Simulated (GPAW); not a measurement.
# Magnetic state of 1 ML Co on Ta(001), 3 substrate layers from several starts, part 2 of 2

Does 1 ML Co on Ta(001), 3 substrate layers prefer parallel or opposed moments, or none?

GPAW 26.7.0; PBE; plane waves with GPAW's PAW setups, scalar-relativistic.

So far, largest spin moment in the augmentation sphere (μB): step 2 (start 1: ferro +) 0.949; step 3 (run 2 (antiferro q=(0,1/2,0) +-)) 0.872.

## (4) Run 3 (antiferro q=(1/2,1/2,0) +-)

An opposed order shows whether the pairs that it reverses prefer unlike signs.

The cell is doubled to 8 atoms to hold this order. Its mesh is chosen so that both cells sample the same points.

Contents of order3.py:

```python
import json
import numpy as np
from ase import Atoms
from ase.parallel import paropen, parprint
from gpaw import GPAW

atoms = Atoms(['Ta', 'Ta', 'Ta', 'Ta', 'Ta', 'Ta', 'Co', 'Co'],
    cell=[[6.60512, 0.0, 0.0],
         [3.30256, 3.30256, 0.0],
         [0.0, 0.0, 18.617558]],
    scaled_positions=[[0.0, 0.0, 0.375989],
         [0.5, 0.0, 0.375989],
         [0.0, 0.5, 0.464684],
         [0.5, 0.5, 0.464684],
         [0.0, 0.0, 0.553379],
         [0.5, 0.0, 0.553379],
         [0.0, 0.5, 0.624011],
         [0.5, 0.5, 0.624011]],
    pbc=True,
    magmoms=[0.0, 0.0, 0.0, 0.0, 0.0, 0.0, 2.0, -2.0])
atoms.calc = GPAW(mode={'name': 'pw', 'ecut': 500},
    xc='PBE',
    kpts={'size': (5, 10, 1), 'gamma': True},
    occupations={'name': 'fermi-dirac', 'width': 0.05},
    convergence={'density': 1e-05, 'energy': 1e-05},
    maxiter=250,
    symmetry={'tolerance': 1e-4},
    txt='order3.txt')
e = atoms.get_potential_energy(force_consistent=True)
res = {'free_energy': e, 'energy_sigma0': atoms.get_potential_energy(), 'fermi_energy': atoms.calc.get_fermi_level()}
res['moments'] = atoms.get_magnetic_moments().tolist()
res['total'] = atoms.get_magnetic_moment()
parprint('site moments (muB):', np.round(res['moments'], 3))
parprint(f"total moment: {res['total']:.3f} muB")
parprint(f'free energy: {e:.6f} eV')
atoms.calc.write('order3.gpw')
with paropen('results.json', 'w') as f:
    json.dump(res, f)
```

Started as:

```
> OMP_NUM_THREADS=1 mpirun -n 4 gpaw python order3.py > order3.log
```

Output:

```text
site moments (muB): [-0.     0.     0.019 -0.019  0.    -0.     1.134 -1.134]
total moment: -0.000 muB
free energy: -68.873113 eV

--- order3.txt ---
Input parameters:
  mode=PW(ecut=500),
  convergence={'density': 1e-05, 'energy': 1e-05},
  kpts=MonkhorstPack(size=(5, 10, 1), gamma=True),
  maxiter=250,
  occupations=Occupations(name='fermi-dirac', width=0.05),
  symmetry=Symmetry(tolerance=0.0001),
[...]
|         41 |         0.253 |     1.000 |         0.253 |     1.000 |
[...]
|         51 |         2.110 |     0.000 |         2.110 |     0.000 |
|         52 |         2.350 |     0.000 |         2.350 |     0.000 |
|         53 |         2.420 |     0.000 |         2.420 |     0.000 |
|        ... |               |           |               |           |
|         61 |         4.600 |     0.000 |         4.600 |     0.000 |

No gap
No difference between direct/indirect transitions

[key lines of the parts left out:]
Free energy:     -68.873113
Converged in 32 steps
dipole moment: (-136.429003, -47.503151, -0.054381)  # |e|*Ang
Fermi level: 1.216
```

It took 8.2 min on 4 MPI ranks of Arm Neoverse V2, shared host; peak memory 2.2 GiB; 33 min of CPU time.

Spin moment in the augmentation sphere by atom:

| atom | spin moment in the augmentation sphere (μB) |
| --- | --- |
| Ta1 | 0.00 |
| Ta2 | 0.00 |
| Ta3 | 0.02 |
| Ta4 | -0.02 |
| Ta5 | 0.00 |
| Ta6 | 0.00 |
| Co7 | 1.13 |
| Co8 | -1.13 |

Read from the output:

```yaml
magnetization: 0 μB
final_state: antiferromagnetic
```

It lies 16.6 meV a seeded atom under the first start, and its largest moment is 1.13 μB against 0.949 μB.

## (5) Run 4 (no spin polarisation)

This run holds no moments, which gives a state to set the others against.

Contents of nospin.py:

```python
import json
import numpy as np
from ase import Atoms
from ase.parallel import paropen, parprint
from gpaw import GPAW

atoms = Atoms(['Ta', 'Ta', 'Ta', 'Co'],
    cell=[[3.30256, 0.0, 0.0],
         [0.0, 3.30256, 0.0],
         [0.0, 0.0, 18.617558]],
    scaled_positions=[[0.0, 0.0, 0.375989],
         [0.5, 0.5, 0.464684],
         [0.0, 0.0, 0.553379],
         [0.5, 0.5, 0.624011]],
    pbc=True)
atoms.calc = GPAW(mode={'name': 'pw', 'ecut': 500},
    xc='PBE',
    kpts={'size': (10, 10, 1), 'gamma': True},
    occupations={'name': 'fermi-dirac', 'width': 0.05},
    convergence={'density': 1e-05, 'energy': 1e-05},
    maxiter=250,
    symmetry={'tolerance': 1e-4},
    txt='nospin.txt')
e = atoms.get_potential_energy(force_consistent=True)
res = {'free_energy': e, 'energy_sigma0': atoms.get_potential_energy(), 'fermi_energy': atoms.calc.get_fermi_level()}
parprint(f'free energy: {e:.6f} eV')
atoms.calc.write('nospin.gpw')
with paropen('results.json', 'w') as f:
    json.dump(res, f)
```

Started as:

```
> OMP_NUM_THREADS=1 mpirun -n 4 gpaw python nospin.py > nospin.log
```

Output:

```text
free energy: -34.407887 eV

--- nospin.txt ---
Input parameters:
  mode=PW(ecut=500),
  convergence={'density': 1e-05, 'energy': 1e-05},
  kpts=MonkhorstPack(size=(10, 10, 1), gamma=True),
  maxiter=250,
  occupations=Occupations(name='fermi-dirac', width=0.05),
  symmetry=Symmetry(tolerance=0.0001),
  xc=XC(name='PBE')

Diagonalizing LCAO Hamiltonian
Converting LCAO to pw mode
   .-------.
  /|       |
 * |       |
[...]
|          0 |       -66.902 |     2.000 |
|        ... |               |           |
|         16 |        -1.302 |     2.000 |
|         17 |        -1.020 |     2.000 |
|         18 |         0.270 |     2.000 |
|         19 |         0.379 |     2.000 |
[...]
|         29 |         3.305 |     0.000 |
|         30 |         4.140 |     0.000 |
|         31 |         4.569 |     0.000 |
|         32 |         4.935 |     0.000 |

No gap
No difference between direct/indirect transitions

[key lines of the parts left out:]
Free energy:     -34.407887
Converged in 18 steps
dipole moment: (-23.754925, -23.754925, -0.027942)  # |e|*Ang
Fermi level: 1.213
```

Wall time 29 s (4 MPI ranks); peak memory 0.9 GiB; 1.9 min of CPU time.

This step gave:

```
final state : non-magnetic (no spin polarisation)
```

It lies 12.0 meV a seeded atom over the first start.

## (6) The states side by side

These are free energies at a smearing of 0.05 eV, so its entropy term is in the differences. They are divided by the number of seeded atoms, so that cells of unlike size compare. Wavevectors q in the names are fractions of the reciprocal vectors of the first run's cell.

Orders:

| start | final state | typed order kept | energy over the lowest (meV a seeded atom) | largest site moment (μB) | net moment (μB a primitive cell) | mesh matched | CPU time (s) |
| --- | --- | --- | --- | --- | --- | --- | --- |
| ferro + | ferromagnetic | yes | 16.64 | 0.9495 | 0.7091 | yes | 289.5 |
| antiferro q=(0,1/2,0) +- | antiferromagnetic | yes | 17.29 | 0.8723 | 0 | yes | 1362 |
| antiferro q=(1/2,1/2,0) +- | antiferromagnetic | yes | 0 | 1.134 | 0 | yes | 1978 |
| no spin polarisation | non-magnetic | - | 28.67 | 0 | 0 | yes | 115.4 |

## (7) Outcome

| Item | Value |
| --- | --- |
| lowest state found | antiferromagnetic (typed antiferro q=(1/2,1/2,0) +-) |
| largest site moment | 1.13 μB |
| next state | ferromagnetic, 16.6 meV a seeded atom higher |
| energy gained by spin polarisation | 28.7 meV a seeded atom |

In words: The lowest state found is antiferromagnetic, reached from the start antiferro q=(1/2,1/2,0) +-, with moments up to 1.13 μB. The next state costs 17 meV a seeded atom. Spin polarisation gains little. Only 4 starts are shown; other collinear patterns, canted and longer-period orders are not.

[Logs and program files are shortened in this print: banners, set-up blocks, solver, clock and traceback lines can be left out without a mark of their own.]

[Logs are printed without paths, hosts, clocks, repeated set-up lines and the standing remarks that a program may print on its own settings, such as how far it seeks lower states.]

[Hosts, paths, dates, database ids (printed as entryN), source tags and the programs' standing remarks are cut or masked in the printed files.]

[Where a cell is said to come from a database of computed structures, the database is the Materials Project.]
